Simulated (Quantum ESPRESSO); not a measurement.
# Cu3TeF (invented, antiperovskite type): band edges, effective masses and transport, part 5 of 6

Wanted: the gap, valleys, effective masses and constant-relaxation-time transport of Cu3TeF (invented, antiperovskite type).

Quantum ESPRESSO 7.5; DFT PBEsol, scalar-relativistic, plane waves, GBRV ultrasoft pseudopotentials.

So far, gap on the ground-state mesh (eV): step 3 (relaxation) 1.90. The relaxed cell has a = 4.801 Å (conventional setting).

### Step 6. Bands along a path

Eigenvalues along a path through the zone show the dispersion between the points of the mesh.

A path through the symmetry points, for the eye.

Contents of bands.in:

```
 &control
  verbosity = 'high'
    calculation='bands',
    prefix='x',
    outdir='./tmp',
    pseudo_dir='./pseudo',
 /
 &system
  nbnd = 46
    ibrav=0,
    nat=5,
    ntyp=3,
    ecutwfc=45.0,
    ecutrho=270.0,
    occupations='smearing',
    smearing='mv',
    degauss=0.02,
 /
 &electrons
  diago_full_acc = .true.
  diago_thr_init = 1.0d-9
    conv_thr=1.0d-12,
    mixing_beta=0.7,
    electron_maxstep=100,
 /
ATOMIC_SPECIES
 F      18.9984  F.upf
 Te    127.6000  Te.upf
 Cu     63.5460  Cu.upf
CELL_PARAMETERS angstrom
     4.801431268    0.000000000    0.000000000
     0.000000000    4.801431268    0.000000000
     0.000000000    0.000000000    4.801431268
ATOMIC_POSITIONS crystal
 F      0.000000000   0.000000000   0.000000000
 Te     0.500000000   0.500000000   0.500000000
 Cu     0.500000000   0.500000000   0.000000000
 Cu     0.500000000   0.000000000   0.500000000
 Cu     0.000000000   0.500000000   0.500000000
K_POINTS crystal
 50
   0.000000000  0.000000000  0.000000000 1
   0.000000000  0.062500000  0.000000000 1
   0.000000000  0.125000000  0.000000000 1
   0.000000000  0.187500000  0.000000000 1
   0.000000000  0.250000000  0.000000000 1
   0.000000000  0.312500000  0.000000000 1
   0.000000000  0.375000000  0.000000000 1
   0.000000000  0.437500000  0.000000000 1
      [... 42 more points cut here ...]
```

Launch:

```bash
$ OMP_NUM_THREADS=1 mpirun -n 4 pw.x -nk 4 -in bands.in > bands.out
```

Output:

```text
[banner, memory and clock lines left out]
Program PWSCF v.7.5

     Atomic positions and unit cell read from directory:
     ./tmp/x.save/

     Message from routine setup:
     using ibrav=0 with symmetry is DISCOURAGED, use correct ibrav instead

     G-vector sticks info

     bravais-lattice index     =            0
     lattice parameter (alat)  =       9.0734  a.u.
     unit-cell volume          =     746.9796 (a.u.)^3
     number of atoms/cell      =            5
     number of atomic types    =            3
     number of electrons       =        70.00
     number of Kohn-Sham states=           46
     kinetic-energy cutoff     =      45.0000  Ry
     charge density cutoff     =     270.0000  Ry
     Exchange-correlation= SLA  PW   PSX  PSC
                           (   1   4  10   8   0   0   0)

     celldm(1)=   9.073390  celldm(2)=   0.000000  celldm(3)=   0.000000
     celldm(4)=   0.000000  celldm(5)=   0.000000  celldm(6)=   0.000000

     crystal axes: (cart. coord. in units of alat)
               a(1) = (   1.000000   0.000000   0.000000 )
               a(2) = (   0.000000   1.000000   0.000000 )
               a(3) = (   0.000000   0.000000   1.000000 )

     reciprocal axes: (cart. coord. in units 2 pi/alat)
               b(1) = (  1.000000  0.000000  0.000000 )
               b(2) = (  0.000000  1.000000  0.000000 )
               b(3) = (  0.000000  0.000000  1.000000 )

     PseudoPot. # 1 for F  read from file:
     ./pseudo/F.upf
     Pseudo is Ultrasoft, Zval =  7.0
     Using radial grid of  799 points,  4 beta functions with:
                l(1) =   0
                l(2) =   0
                l(3) =   1
                l(4) =   1
     Q(r) pseudized with  8 coefficients,  rinner =    0.950   0.950   0.950

     PseudoPot. # 2 for Te read from file:
     ./pseudo/Te.upf
     Pseudo is Ultrasoft + core correction, Zval =  6.0
     Using radial grid of  891 points,  5 beta functions with:
                l(1) =   0
                l(2) =   0
                l(3) =   1
                l(4) =   1
                l(5) =   2
     Q(r) pseudized with  6 coefficients,  rinner =    1.800   1.800   1.800
                                                       1.800   1.800

     PseudoPot. # 3 for Cu read from file:
     ./pseudo/Cu.upf
     Pseudo is Ultrasoft + core correction, Zval = 19.0
     Using radial grid of  867 points,  6 beta functions with:
                l(1) =   0
                l(2) =   0
                l(3) =   1
                l(4) =   1
                l(5) =   2
                l(6) =   2
     Q(r) pseudized with  8 coefficients,  rinner =    1.150   1.150   1.150
                                                       1.150   1.150

     atomic species   valence    mass     pseudopotential
     F                 7.00    18.99840     F ( 1.00)
     Te                6.00   127.60000     Te( 1.00)
     Cu               19.00    63.54600     Cu( 1.00)

     48 Sym. Ops., with inversion, found

   Cartesian axes

     site n.     atom                  positions (alat units)
         1        F      tau(   1) = (   0.0000000   0.0000000   0.0000000  )
         2        Te     tau(   2) = (   0.5000000   0.5000000   0.5000000  )
         3        Cu     tau(   3) = (   0.5000000   0.5000000   0.0000000  )
         4        Cu     tau(   4) = (   0.5000000   0.0000000   0.5000000  )
         5        Cu     tau(   5) = (   0.0000000   0.5000000   0.5000000  )

   Crystallographic axes

     site n.     atom                  positions (cryst. coord.)
         1        F      tau(   1) = (  0.0000000  0.0000000  0.0000000  )
         2        Te     tau(   2) = (  0.5000000  0.5000000  0.5000000  )
         3        Cu     tau(   3) = (  0.5000000  0.5000000  0.0000000  )
         4        Cu     tau(   4) = (  0.5000000  0.0000000  0.5000000  )
         5        Cu     tau(   5) = (  0.0000000  0.5000000  0.5000000  )

     number of k points=    50  Marzari-Vanderbilt smearing, width (Ry)=  0.0200
                       cart. coord. in units 2pi/alat
        k(    1) = (   0.0000000   0.0000000   0.0000000), wk =   0.0400000
        k(    2) = (   0.0000000   0.0625000   0.0000000), wk =   0.0400000
        k(    3) = (   0.0000000   0.1250000   0.0000000), wk =   0.0400000
        k(    4) = (   0.0000000   0.1875000   0.0000000), wk =   0.0400000
        k(    5) = (   0.0000000   0.2500000   0.0000000), wk =   0.0400000
        k(    6) = (   0.0000000   0.3125000   0.0000000), wk =   0.0400000
        [...]

                       cryst. coord.
        k(    1) = (   0.0000000   0.0000000   0.0000000), wk =   0.0400000
        k(    2) = (   0.0000000   0.0625000   0.0000000), wk =   0.0400000
        k(    3) = (   0.0000000   0.1250000   0.0000000), wk =   0.0400000
        k(    4) = (   0.0000000   0.1875000   0.0000000), wk =   0.0400000
        k(    5) = (   0.0000000   0.2500000   0.0000000), wk =   0.0400000
        k(    6) = (   0.0000000   0.3125000   0.0000000), wk =   0.0400000
        [...]

     Dense  grid:    56019 G-vectors     FFT dimensions: (  48,  48,  48)

     Smooth grid:    30551 G-vectors     FFT dimensions: (  40,  40,  40)

     Dynamical RAM for                 wfc:       2.67 MB

     Dynamical RAM for     wfc (w. buffer):       2.67 MB

     Dynamical RAM for           str. fact:       2.56 MB

     Dynamical RAM for           local pot:       0.00 MB

     Dynamical RAM for          nlocal pot:       4.36 MB

     Dynamical RAM for                qrad:       3.96 MB

     Dynamical RAM for          rho,v,vnew:       5.10 MB

     Dynamical RAM for           G-vectors:       3.44 MB

     Dynamical RAM for          h,s,v(r/c):       0.39 MB

     Dynamical RAM for          <psi|beta>:       0.05 MB

     Dynamical RAM for                 psi:       5.35 MB

     Dynamical RAM for                hpsi:       5.35 MB

     Dynamical RAM for                spsi:       5.35 MB

     Dynamical RAM for      wfcinit/wfcrot:       5.39 MB

     Dynamical RAM for           addusdens:      41.03 MB

     The potential is recalculated from file :
     ./tmp/x.save/charge-density

     Starting wfcs are   47 randomized atomic wfcs

     Band Structure Calculation
     Davidson diagonalization with overlap

     Computing kpt #:     1  of    13 on this pool

     Computing kpt #:     2  of    13 on this pool

     Computing kpt #:     3  of    13 on this pool

     Computing kpt #:     4  of    13 on this pool

     Computing kpt #:     5  of    13 on this pool

     Computing kpt #:     6  of    13 on this pool

     Computing kpt #:     7  of    13 on this pool

     Computing kpt #:     8  of    13 on this pool

     Computing kpt #:     9  of    13 on this pool

     Computing kpt #:    10  of    13 on this pool

     Computing kpt #:    11  of    13 on this pool

     Computing kpt #:    12  of    13 on this pool

     Computing kpt #:    13  of    13 on this pool

     ethr =  1.00E-09,  avg # of iterations = 37.2

     End of band structure calculation

          k = 0.0000 0.0000 0.0000 (  3791 PWs)   bands (ev):

  -106.1259-106.1257-106.1257 -63.9124 -63.9124 -63.9124 -63.6165 -63.6165
   -63.6165 -63.6163 -63.6163 -63.6163 -14.0898  -7.8319   1.4886   1.4886
     1.4886   2.5789   2.5789   2.5789   2.7841   2.7841   2.8285   3.2214
     3.2214   3.4429   3.4429   3.4429   3.5513   3.5513   3.5513   3.7336
     4.2103   4.2103   4.2103   6.5698   6.5698   6.8245  12.4965  12.4965
    12.4965  12.8488  12.8488  12.8488  14.2369  14.2369

          k = 0.0000 0.0625 0.0000 (  3831 PWs)   bands (ev):

  -106.1259-106.1257-106.1257 -63.9125 -63.9125 -63.9124 -63.6165 -63.6165
   -63.6165 -63.6163 -63.6163 -63.6163 -14.0897  -7.8230   1.3282   1.4724
     1.4724   2.5798   2.5969   2.5969   2.7848   2.8302   2.8781   3.2205
     3.2269   3.4428   3.4515   3.4515   3.5482   3.5482   3.5504   3.7303
     4.2119   4.2147   4.2147   6.5767   6.6252   6.9070  12.3681  12.3681
    12.4338  12.7187  12.7222  12.7222  14.2466  14.5490

          k = 0.0000 0.1250 0.0000 (  3823 PWs)   bands (ev):

  -106.1259-106.1257-106.1257 -63.9125 -63.9125 -63.9124 -63.6165 -63.6165
   -63.6165 -63.6163 -63.6163 -63.6163 -14.0894  -7.7974   0.9683   1.4293
     1.4293   2.5827   2.6442   2.6442   2.7869   2.8341   3.0463   3.2248
     3.2432   3.4428   3.4761   3.4761   3.5421   3.5421   3.5478   3.7212
     4.2164   4.2268   4.2268   6.5968   6.7006   7.2318  11.9558  11.9558
    12.2674  12.3994  12.6500  12.6500  14.2756  15.2068

          k = 0.0000 0.1875 0.0000 (  3823 PWs)   bands (ev):

  -106.1259-106.1257-106.1257 -63.9125 -63.9125 -63.9123 -63.6165 -63.6165
   -63.6165 -63.6163 -63.6163 -63.6163 -14.0890  -7.7582   0.5548   1.3715
     1.3715   2.5869   2.7047   2.7047   2.7898   2.8364   3.1529   3.2654
     3.2692   3.4428   3.4983   3.4983   3.5440   3.5539   3.5539   3.7062
     4.2224   4.2431   4.2431   6.6284   6.7591   7.7960  11.4825  11.4825
    12.0079  12.0465  12.6268  12.6268  14.3210  15.9963

     [... levels at further points cut ...]
          k = 0.5000 0.5000 0.0000 (  3836 PWs)   bands (ev):

  -106.1258-106.1258-106.1257 -63.9133 -63.9125 -63.9107 -63.6171 -63.6164
   -63.6164 -63.6164 -63.6164 -63.6157 -14.0851  -7.3024  -0.7228  -0.7228
     0.9368   2.9404   2.9404   2.9413   2.9413   3.1532   3.2016   3.2401
     3.2784   3.2784   3.4742   3.5087   3.6304   3.7444   3.7444   4.3754
     4.3813   4.6683   4.6683   6.5945   6.6770  10.0693  10.0693  11.4033
    11.4033  12.4064  13.1382  13.1382  14.0802  16.3576

     XML data file, pseudopotentials, collected wavefunctions
```

It took 29 s on 4 MPI ranks of Arm Neoverse V1, shared host; peak memory 0.1 GiB; 1.9 min of CPU time.

Electronic bands along the path, in eV, zero at the Fermi or highest occupied level of the dense run; v1 is the highest filled band, c1 the lowest empty one:

```csv
point,v4,v3,v2,v1,c1,c2,c3,c4
Γ,-2.11,-1.63,-1.63,-1.63,0.73,0.73,0.98,6.66
halfway,-2.15,-1.61,-1.58,-1.58,0.83,0.98,2.69,5.21
X,-2.00,-1.60,-1.56,-1.56,0.95,1.12,4.35,4.35
halfway,-1.73,-1.51,-1.45,-1.27,0.90,2.08,2.91,4.29
M,-1.46,-1.46,-1.17,-1.17,0.76,0.84,4.23,4.23
halfway,-1.99,-1.53,-1.53,-1.38,0.90,2.49,2.85,3.40
Γ,-2.11,-1.63,-1.63,-1.63,0.73,0.73,0.98,6.66
halfway,-1.98,-1.41,-1.41,-1.35,2.59,2.59,3.07,3.30
R,-2.06,-1.46,-1.46,-1.46,1.68,1.68,1.68,6.63
halfway,-1.71,-1.56,-1.30,-1.23,2.20,2.41,2.71,3.10
X,-2.00,-1.60,-1.56,-1.56,0.95,1.12,4.35,4.35
jump to R,-2.06,-1.46,-1.46,-1.46,1.68,1.68,1.68,6.63
halfway,-1.75,-1.48,-1.27,-1.27,1.27,2.55,2.55,2.91
M,-1.46,-1.46,-1.17,-1.17,0.76,0.84,4.23,4.23
```

The path shows an indirect gap of 1.90 eV (valence top at M, conduction bottom at Γ). The least direct gap is 1.93 eV.

(Part 5 of 6 ends here.)

[Launcher and loader lines and one remark on files are left out of these logs.]

[Logs are printed without paths, hosts, clocks, repeated set-up lines and the standing remarks that a program may print on its own settings, such as how far it seeks lower states.]

[Hosts, paths, dates, database ids (printed as entryN), source tags and the programs' standing remarks are cut or masked in the printed files.]
